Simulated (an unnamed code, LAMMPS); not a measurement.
# Glassy 61SiO2-13MgO-11CaO-15ZnO (mol %) (141 atoms) in motion, part 2 of 3

How do the atoms of glassy 61SiO2-13MgO-11CaO-15ZnO (mol %) (141 atoms) move, and what local order do they keep?

unnamed code; Kohn-Sham DFT, PBE, PAW (set soft_2), plane waves.

The cell: 33 Si, 7 Mg, 6 Ca, 8 Zn and 87 O. The quench rate of 50 K/ps far exceeds what a furnace or splat quench reaches. The network of bonds at the start is that of the classical potential that made the cell. The Brillouin zone is sampled at Γ only, in a cell whose shortest periodic width is 12 Å.

So far. Step 3 (Single point at the start): Neighbours are counted within 2.12 Å (O-Si), 2.38 Å (O-Zn), 2.48 Å (O-Mg), 2.83 Å (O-Ca).

### Step 4. Dynamics at 600 K

Without a thermostat the total energy must stay constant, which tests forces and time step. The time step is 1.0 fs.

Input file input.yaml:

```yaml
crystal:
  lattice:
    - [12.4643, 0.0, 0.0]
    - [0.0, 12.4643, 0.0]
    - [0.0, 0.0, 12.4643]
  atoms:
    [... the 141 atom lines of step 3 ...]
kpoints:
  mp_grid: { grid: [1, 1, 1] }
hamiltonian:
  xc: pbe
scf:
  occupations: { method: fixed }
output:
  forces: true
  stress: true
md:
  timestep: 1.0
  n_steps: 110
  ensemble: nve
  temperature: 600
  initial_velocities: maxwell_boltzmann
  seed: 9535
```

Started as:

```sh
$ dft run input.yaml --threads 4 --pin off --max-ram 8192MiB --backend cpu --events-out ev --progress --plain --runs-dir out
```

Numbers of over 12 decimals in the logs are rounded to 6 here.

The program printed:

```text
Warning: md: disabling space-group detection — thermal motion breaks the input geometry's symmetry, so no spatial operation reduces the k-mesh or symmetrises the density; time reversal is kept, so that k and −k are solved as one point where they differ and the mesh holds both, and exact exchange and, on two spinor components, a DFT+U term hold to it where the run has them: [...]
Warning: output.stress: scf.convergence.dr2_threshold = 1e-7 eV (the SCF's general default) is looser than the 1.08e-8 eV advised for a printed stress (1e-10 eV for each atom of the cell: 141, of which 108 are counted). What an SCF threshold leaves in a stress goes as its square root, and in the free energy as the threshold itself, and one threshold admits the most on a small cell: [...]
[...]
Crystal: 141 atoms, lattice volume = 1936.438 Å³
Basis set: ecut = 420 eV, 37705 PW (Γ), exchange–correlation on 180×180×180 points (8 copies of the dense FFT grid, shifted against one another)
Bands: 581, of which v1, the nominal top of the filled ones, is band 440 counted from 1 (439 counted from 0)
Symmetry: 1 space group operations
k-points: 1
[...]
SCF iter   1: F=—  HF=-121405.090531 eV  |F-HF|=—  |Δ(HF+E_count)|=         —  Δρ=2.06e-3  dr2=1.26e-1  ethr=1.77e-3  ⟨swp⟩=5.0  Hψ=1971  notcnv=0  defer=139
[...]
SCF iter  10: F=-121405.091163 eV  HF=-121405.091163 eV  |F-HF|=1.09e-8  |Δ(HF+E_count)|=   1.24e-7  Δρ=1.62e-6  dr2=4.42e-8  ethr=1.14e-11  ⟨swp⟩=4.0  Hψ=1862  notcnv=0
SCF 1 converged in 10 iterations: F = -121405.091163 eV  dr2 = 4.42e-8
[...]
md step     0: t =     0.00 fs  T =   600.0 K  F+E_penalty+E_count = -121405.09116298 eV  E_kin = 10.857840 eV  conserved = -121394.23332307 eV  P_inst = 5.2466 GPa  (10 SCF iters)
[... from here on, the SCF cycles and remarks between the steps are left out ...]
md step     1: t =     1.00 fs  T =   608.6 K  F+E_penalty+E_count = -121405.24893251 eV  E_kin = 11.014117 eV  conserved = -121394.23481538 eV  P_inst = 5.1427 GPa  (9 SCF iters)
md step     2: t =     2.00 fs  T =   622.4 K  F+E_penalty+E_count = -121405.49948266 eV  E_kin = 11.262548 eV  conserved = -121394.23693423 eV  P_inst = 4.9678 GPa  (9 SCF iters)
md step     3: t =     3.00 fs  T =   639.3 K  F+E_penalty+E_count = -121405.80769744 eV  E_kin = 11.568404 eV  conserved = -121394.23929387 eV  P_inst = 4.7298 GPa  (9 SCF iters)
md step     4: t =     4.00 fs  T =   657.2 K  F+E_penalty+E_count = -121406.13383453 eV  E_kin = 11.892246 eV  conserved = -121394.24158864 eV  P_inst = 4.4378 GPa  (9 SCF iters)
md step     5: t =     5.00 fs  T =   673.9 K  F+E_penalty+E_count = -121406.43866002 eV  E_kin = 12.195091 eV  conserved = -121394.24356933 eV  P_inst = 4.1013 GPa  (5 SCF iters)
md step     6: t =     6.00 fs  T =   687.6 K  F+E_penalty+E_count = -121406.68771370 eV  E_kin = 12.442711 eV  conserved = -121394.24500314 eV  P_inst = 3.7298 GPa  (4 SCF iters)
md step     7: t =     7.00 fs  T =   696.8 K  F+E_penalty+E_count = -121406.85510829 eV  E_kin = 12.609412 eV  conserved = -121394.24569612 eV  P_inst = 3.3316 GPa  (4 SCF iters)
md step     8: t =     8.00 fs  T =   700.7 K  F+E_penalty+E_count = -121406.92653278 eV  E_kin = 12.680969 eV  conserved = -121394.24556337 eV  P_inst = 2.9144 GPa  (3 SCF iters)
md step     9: t =     9.00 fs  T =   699.4 K  F+E_penalty+E_count = -121406.90058092 eV  E_kin = 12.655917 eV  conserved = -121394.24466353 eV  P_inst = 2.4844 GPa  (3 SCF iters)
md step    10: t =    10.00 fs  T =   693.2 K  F+E_penalty+E_count = -121406.78776330 eV  E_kin = 12.544567 eV  conserved = -121394.24319650 eV  P_inst = 2.0468 GPa  (9 SCF iters)
md step    11: t =    11.00 fs  T =   683.3 K  F+E_penalty+E_count = -121406.60741409 eV  E_kin = 12.365970 eV  conserved = -121394.24144366 eV  P_inst = 1.6064 GPa  (4 SCF iters)
md step    12: t =    12.00 fs  T =   671.1 K  F+E_penalty+E_count = -121406.38341553 eV  E_kin = 12.143727 eV  conserved = -121394.23968819 eV  P_inst = 1.1677 GPa  (4 SCF iters)
md step    13: t =    13.00 fs  T =   657.7 K  F+E_penalty+E_count = -121406.13979811 eV  E_kin = 11.901633 eV  conserved = -121394.23816560 eV  P_inst = 0.7356 GPa  (4 SCF iters)
md step    14: t =    14.00 fs  T =   644.3 K  F+E_penalty+E_count = -121405.89704250 eV  E_kin = 11.660009 eV  conserved = -121394.23703374 eV  P_inst = 0.3157 GPa  (4 SCF iters)
md step    15: t =    15.00 fs  T =   631.8 K  F+E_penalty+E_count = -121405.66958663 eV  E_kin = 11.433226 eV  conserved = -121394.23636068 eV  P_inst = -0.0858 GPa  (4 SCF iters)
md step    16: t =    16.00 fs  T =   620.5 K  F+E_penalty+E_count = -121405.46484141 eV  E_kin = 11.228731 eV  conserved = -121394.23611068 eV  P_inst = -0.4619 GPa  (4 SCF iters)
md step    17: t =    17.00 fs  T =   610.5 K  F+E_penalty+E_count = -121405.28377365 eV  E_kin = 11.047611 eV  conserved = -121394.23616227 eV  P_inst = -0.8055 GPa  (4 SCF iters)
md step    18: t =    18.00 fs  T =   601.6 K  F+E_penalty+E_count = -121405.12276923 eV  E_kin = 10.886411 eV  conserved = -121394.23635804 eV  P_inst = -1.1102 GPa  (3 SCF iters)
md step    19: t =    19.00 fs  T =   593.5 K  F+E_penalty+E_count = -121404.97613169 eV  E_kin = 10.739581 eV  conserved = -121394.23655086 eV  P_inst = -1.3703 GPa  (4 SCF iters)
md step    20: t =    20.00 fs  T =   585.9 K  F+E_penalty+E_count = -121404.83844926 eV  E_kin = 10.601805 eV  conserved = -121394.23664472 eV  P_inst = -1.5819 GPa  (9 SCF iters)
md step    21: t =    21.00 fs  T =   578.5 K  F+E_penalty+E_count = -121404.70626240 eV  E_kin = 10.469662 eV  conserved = -121394.23660041 eV  P_inst = -1.7428 GPa  (4 SCF iters)
md step    22: t =    22.00 fs  T =   571.5 K  F+E_penalty+E_count = -121404.57888657 eV  E_kin = 10.342474 eV  conserved = -121394.23641300 eV  P_inst = -1.8531 GPa  (4 SCF iters)
md step    23: t =    23.00 fs  T =   564.9 K  F+E_penalty+E_count = -121404.45854738 eV  E_kin = 10.222443 eV  conserved = -121394.23610459 eV  P_inst = -1.9150 GPa  (4 SCF iters)
[...]
md step   103: t =   103.00 fs  T =   588.5 K  F+E_penalty+E_count = -121404.88490857 eV  E_kin = 10.649580 eV  conserved = -121394.23532875 eV  P_inst = 0.3723 GPa  (4 SCF iters)
md step   104: t =   104.00 fs  T =   584.1 K  F+E_penalty+E_count = -121404.80500610 eV  E_kin = 10.570848 eV  conserved = -121394.23415776 eV  P_inst = 0.5067 GPa  (4 SCF iters)
md step   105: t =   105.00 fs  T =   583.4 K  F+E_penalty+E_count = -121404.79203081 eV  E_kin = 10.558305 eV  conserved = -121394.23372580 eV  P_inst = 0.6365 GPa  (4 SCF iters)
md step   106: t =   106.00 fs  T =   586.8 K  F+E_penalty+E_count = -121404.85274981 eV  E_kin = 10.618488 eV  conserved = -121394.23426155 eV  P_inst = 0.7596 GPa  (4 SCF iters)
md step   107: t =   107.00 fs  T =   593.7 K  F+E_penalty+E_count = -121404.97899777 eV  E_kin = 10.743316 eV  conserved = -121394.23568156 eV  P_inst = 0.8755 GPa  (4 SCF iters)
md step   108: t =   108.00 fs  T =   603.0 K  F+E_penalty+E_count = -121405.14894203 eV  E_kin = 10.911330 eV  conserved = -121394.23761251 eV  P_inst = 0.9861 GPa  (3 SCF iters)
md step   109: t =   109.00 fs  T =   613.0 K  F+E_penalty+E_count = -121405.33269564 eV  E_kin = 11.093149 eV  conserved = -121394.23954617 eV  P_inst = 1.0943 GPa  (4 SCF iters)
md step   110: t =   110.00 fs  T =   622.2 K  F+E_penalty+E_count = -121405.50003399 eV  E_kin = 11.258998 eV  conserved = -121394.24103640 eV  P_inst = 1.2030 GPa  (9 SCF iters)
SCF converged after 9 iterations
Free energy (F): -121405.500034 eV
[...]
Internal energy: -121405.500034 eV  (E = F + TS)
E sigma→0 (E₀):  -121405.500034 eV
Fermi energy:    4.136371 eV
[...]
--- Forces (eV/Å), atoms counted from 1 ---
  atom   1  Si    -2.21572494    -1.14274691     0.38144251
  atom   2  Si    -0.79433718    -0.49515551     1.05141664
  atom   3  Si     0.35392257    -0.00411234    -1.87128924
  atom   4  Si     1.34328736     0.52385776    -0.38695285
  atom   5  Si    -0.29005356    -1.34693474    -2.01847033
  atom   6  Si     1.34965693     0.87441545    -1.81076900
  atom   7  Si     0.40563503     3.89585608    -1.56233092
  atom   8  Si    -1.42796138     0.90679203    -0.55347031
  atom   9  Si     1.17655485     5.46614033    -0.22981126
  atom  10  Si     2.65625141    -0.80807984    -1.33380789
  atom  11  Si    -0.76721855     1.31763573     1.00951654
  atom  12  Si    -0.62252809    -0.43462100    -1.75481199
  atom  13  Si     2.62133348     1.03938408    -2.98070903
  atom  14  Si     1.52043614    -1.00219566    -0.35848062
[...]
atom 140  O     -0.31313523     0.44113302    -0.22396809
  atom 141  O      0.41870703    -0.67923182     0.43420499
  max |Σ_I F_I| component: 2.44e-5 eV/Å
--- Stress (GPa, compression-positive) ---
        0.167709       0.736147      -0.438236
        0.736148       0.037235      -0.301991
       -0.438237      -0.301991       1.527521
  P = ⅓ Tr σ = 0.5775 GPa (5.775 kbar)
--- MD trajectory: 110 steps, t = 0.0 → 110.0 fs ---
  final state: T = 622.2 K   F+E_penalty+E_count = -121405.50003399 eV   E_kin = 11.258998 eV
  conserved energy: peak-to-peak 1.237e-2 eV (8.775e-5 eV/atom) over 110.0 fs
```

Elapsed: 42 min, on 4 threads of Arm Neoverse V1, shared host; peak memory 3.1 GiB; 2.8 h of CPU time.

The program notes that the SCF threshold is loose for the stress and it switched symmetry off.

Rows from the run:

| time (fs) | T (K) | potential (meV/atom) | conserved (meV/atom) |
| --- | --- | --- | --- |
| 0.0 | 600 | 0.0 | 0.00 |
| 7.0 | 697 | -12.5 | -0.09 |
| 15.0 | 632 | -4.1 | -0.02 |
| 22.0 | 572 | 3.6 | -0.02 |
| 29.0 | 553 | 6.1 | -0.01 |
| 37.0 | 652 | -6.7 | -0.07 |
| 44.0 | 626 | -3.4 | -0.01 |
| 51.0 | 635 | -4.5 | -0.05 |
| 59.0 | 598 | 0.2 | -0.02 |
| 66.0 | 598 | 0.2 | -0.05 |
| 73.0 | 595 | 0.6 | -0.03 |
| 81.0 | 640 | -5.2 | -0.05 |
| 88.0 | 623 | -3.0 | -0.02 |
| 95.0 | 631 | -4.1 | -0.05 |
| 103.0 | 588 | 1.5 | -0.01 |
| 110.0 | 622 | -2.9 | -0.05 |

Mean square displacement from the first frame to the last: Si 0.068 Å², Mg 0.12 Å², Ca 0.31 Å², Zn 0.071 Å², O 0.11 Å².

Table of mean square displacement by time lag:

```
time lag (fs)  Ca (Å²)  Mg (Å²)   O (Å²)  Si (Å²)  Zn (Å²)
          1.0   5.0e-5   5.4e-5   9.5e-5   5.9e-5   1.5e-5
          3.0   4.5e-4   4.9e-4   8.5e-4   5.2e-4   1.4e-4
          5.0  0.00127  0.00134  0.00232  0.00141   3.8e-4
         10.0  0.00509  0.00528  0.00854  0.00505  0.00145
         12.0  0.00733  0.00753   0.0117  0.00681  0.00206
         14.0  0.00998   0.0101   0.0151  0.00861  0.00275
         16.0   0.0130   0.0130   0.0186   0.0103  0.00352
         19.0   0.0184   0.0179   0.0238   0.0127  0.00480
         23.0   0.0268   0.0252   0.0305   0.0152  0.00672
         25.0   0.0316   0.0290   0.0337   0.0161  0.00776
         28.0   0.0394   0.0349   0.0382   0.0172  0.00937
         30.0   0.0451   0.0388   0.0412   0.0179   0.0105
         32.0   0.0511   0.0428   0.0442   0.0185   0.0116
         37.0   0.0675   0.0521   0.0517   0.0203   0.0145
         39.0   0.0746   0.0557   0.0547   0.0212   0.0157
         41.0   0.0820   0.0590   0.0576   0.0222   0.0169
         43.0   0.0896   0.0621   0.0605   0.0233   0.0180
         46.0    0.101   0.0664   0.0645   0.0251   0.0198
         50.0    0.118   0.0715   0.0692   0.0276   0.0221
         52.0    0.126   0.0737   0.0712   0.0289   0.0233
         55.0    0.139   0.0767   0.0739   0.0306   0.0250
```

Over the second half of 110 fs the temperature averages 612 K with swings of 17 K r.m.s. The conserved energy stays within 0.088 meV/atom, peak to peak. From first frame to last Ca has the largest mean square displacement, 0.31 Å² at the end; the farthest move is 0.90 Å. The count of bonds goes from 225 in the first frame to 231 in the last, by one set of cutoffs: 2 pairs passed out of them and 8 came within. The run spans 0.11 ps, too short for its means to be equilibrium values.

### Step 5. Structure statistics late in the run

The g(r) is a mean over the second half; what follows it is taken at the last frame.

Bonds before and after, by the cutoffs listed below:

| pair | bonds before | bonds after | mean before (Å) | mean after (Å) | spread before (Å) | spread after (Å) |
| --- | --- | --- | --- | --- | --- | --- |
| O-Si | 132 | 132 | 1.616 | 1.646 | 0.052 | 0.056 |
| O-Zn | 31 | 33 | 2.029 | 2.046 | 0.082 | 0.142 |
| O-Mg | 30 | 32 | 2.063 | 2.085 | 0.148 | 0.164 |
| O-Ca | 32 | 34 | 2.483 | 2.480 | 0.203 | 0.219 |

Density 2.79 g/cm³, 13.73 Å³ an atom.

Mean of 15 frames. Pair distribution functions g(r), in bins of 0.2 Å:

```
r (Å)  total   O-O  O-Si  O-Zn  O-Mg  O-Ca  Si-Si
 1.50   0.88  0.00  3.07  0.00  0.00  0.00   0.00
 1.70   2.88  0.00  9.93  0.12  0.00  0.00   0.00
 1.90   0.56  0.00  0.09  3.90  4.29  0.00   0.00
 2.10   0.52  0.00  0.00  3.62  3.57  0.83   0.00
 2.30   0.35  0.06  0.00  1.03  1.19  3.50   0.00
 2.50   0.78  1.62  0.00  0.24  0.34  2.45   0.00
 2.70   1.45  3.46  0.02  0.20  0.10  0.98   0.00
 2.90   0.85  1.45  0.09  0.39  0.41  0.43   1.70
 3.10   0.92  0.83  0.20  0.40  0.43  0.51   4.72
 3.30   0.85  0.81  0.72  0.79  0.34  0.63   0.63
 3.50   0.83  0.71  0.93  0.83  0.23  0.41   0.10
 3.70   0.97  0.78  1.40  1.14  0.92  0.42   0.00
 3.90   1.08  0.79  1.68  1.16  1.59  1.01   0.13
 4.10   1.16  0.78  1.79  1.49  1.31  1.09   0.86
 4.30   1.13  0.75  1.65  1.16  1.62  0.82   1.36
 4.50   1.06  0.86  1.08  1.35  1.68  1.30   1.46
 4.70   1.04  1.04  0.73  1.30  1.60  1.65   1.27
 4.90   1.08  1.44  0.78  0.88  0.82  1.04   1.09
 5.10   1.01  1.31  0.70  0.79  0.69  1.27   1.19
 5.30   0.97  1.26  0.75  0.56  0.58  0.85   1.47
 5.50   0.94  1.01  0.87  0.71  0.64  1.06   1.03
 5.70   0.94  0.86  1.04  0.87  0.90  0.80   1.14
 5.90   1.00  0.94  1.09  0.94  0.88  0.77   1.07
 6.10   0.99  0.92  1.04  1.03  0.96  0.95   0.76
```

Bonds by pair of elements; cutoffs follow the first minimum of g(r), held within bounds set by covalent radii, and pairs that aren't listed don't count as bonded:

| pair A-B | cutoff (Å) | bonds | mean length (Å) | spread (Å) | shortest (Å) | B about A | A about B |
| --- | --- | --- | --- | --- | --- | --- | --- |
| O-Si | 2.16 | 132 | 1.65 | 0.056 | 1.54 | 1.52 | 4 |
| O-Zn | 2.5 | 33 | 2.05 | 0.142 | 1.82 | 0.379 | 4.12 |
| O-Mg | 2.73 | 32 | 2.08 | 0.164 | 1.87 | 0.368 | 4.57 |
| O-Ca | 2.98 | 34 | 2.48 | 0.219 | 2.17 | 0.391 | 5.67 |

How many atoms have how many bonded neighbours:

```csv
element,mean,2,3,4,5,6,7
Ca,5.67,0,0,1,2,1,2
Mg,4.57,0,0,4,2,1,0
O,2.65,40,37,10,0,0,0
Si,4,0,0,33,0,0,0
Zn,4.12,0,0,7,1,0,0
```

Bond angles, per cent of each kind in bins of 5°:

```
angle (°)  O-Si-O  O-Ca-O  O-Mg-O  O-Zn-O  Si-O-Si
    55–60     0.0     3.6     0.0     0.0      0.0
    60–65     0.0     2.4     3.4     0.0      0.0
    65–70     0.0     9.6     3.4     0.0      0.0
    70–75     0.0     7.2     0.0     3.9      0.0
    75–80     0.0     8.4     6.8     5.8      0.0
    80–85     0.0     4.8     5.1     7.7      0.0
    85–90     0.0     2.4    11.9     3.9      0.0
    90–95     2.5     6.0    13.6     3.9      0.0
   95–100     7.1     4.8     5.1     9.6      0.0
  100–105    17.2     2.4     8.5    15.4      0.0
  105–110    25.8     9.6     6.8     9.6      0.0
  110–115    22.2     2.4     5.1     7.7      0.0
  115–120    18.7     6.0     8.5     5.8      4.3
  120–125     4.0     6.0     0.0     0.0     14.9
  125–130     2.0     3.6     5.1     9.6      6.4
  130–135     0.5     3.6     0.0     0.0     14.9
  135–140     0.0     3.6     5.1     5.8     19.1
  140–145     0.0     2.4     0.0     5.8     10.6
  145–150     0.0     2.4     0.0     1.9     10.6
  150–155     0.0     1.2     1.7     3.9      6.4
  155–160     0.0     2.4     0.0     0.0      4.3
  160–165     0.0     0.0     3.4     0.0      8.5
  165–170     0.0     2.4     3.4     0.0      0.0
  170–175     0.0     0.0     1.7     0.0      0.0
  175–180     0.0     2.4     1.7     0.0      0.0
```

Bond angles (no mean is given where the spread exceeds 20°):

| angle | count | mean (°) | spread (°) |
| --- | --- | --- | --- |
| O-Si-O | 198 | 109 | 7.3 |
| O-Ca-O | 83 | - | - |
| O-Mg-O | 59 | - | - |
| O-Zn-O | 52 | - | - |
| Si-O-Si | 47 | 139 | 12.2 |

Oxygen atoms by the number of network formers (Si, P, Ge, B, Al, As, Ga) bound to them:

```
network formers bound to O  O atoms  per cent
                         0        2       2.3
                         1       38      43.7
                         2       47        54
```

Network units: each former by its oxygen neighbours and how many of them bridge to another former:

```
former  O neighbours  bridging O  atoms
    Si             4           1      3
    Si             4           2      8
    Si             4           3     13
    Si             4           4      9
```

Bond length by coordination (bonds to H left out):

```
element  coordination  atoms  mean bond length (Å)
     Ca             4      1                  2.44
     Ca             5      2                  2.39
     Ca             6      1                  2.52
     Ca             7      2                  2.54
     Mg             4      4                  2.03
     Mg             5      2                  2.11
     Mg             6      1                  2.19
      O             2     40                  1.66
      O             3     37                  1.96
      O             4     10                  2.15
     Zn             4      7                  2.03
     Zn             5      1                  2.12
```

Rings of the network by King's shortest-path rule, up to 12 atoms, one path for each pair of neighbours; H, halogens, alkali and alkaline-earth atoms are left out, and the last column divides by all other atoms, bonded or not:

```csv
ring size (atoms),rings,per network atom
4,3,0.023
6,3,0.023
8,11,0.086
10,9,0.07
12,26,0.203
```

First main peaks of g(r), for some of the pairs, lie near 2.7 Å (O-O), 1.6 Å (O-Si), 2.0 Å (O-Zn), 2.0 Å (O-Mg), 2.3 Å (O-Ca) and 3.1 Å (Si-Si). By these cutoffs 33 % of Ca atoms have 5 and as many 7, 57 % of Mg atoms have 4, 46 % of O atoms have 2 and all Si atoms have 4 bonded neighbours. The O-Si-O angle averages 109° with a spread of 7°. Counting bonds to Si alone, not to Zn, 54 % of the oxygens join two of these atoms and 44 % one; 2 % join none. The commonest Si unit has 4 oxygens, 3 of them shared with other formers (13 of 33 atoms). Rings of 12 atoms are the most common (50 % of those counted); sizes run from 4 to 12, where the search stops.

[end of part 2 of 3]

[Logs are printed without paths, hosts, clocks, repeated set-up lines and the standing remarks that a program may print on its own settings, such as how far it seeks lower states.]

[Hosts, paths, dates, database ids (printed as entryN), source tags and the programs' standing remarks are cut or masked in the printed files.]
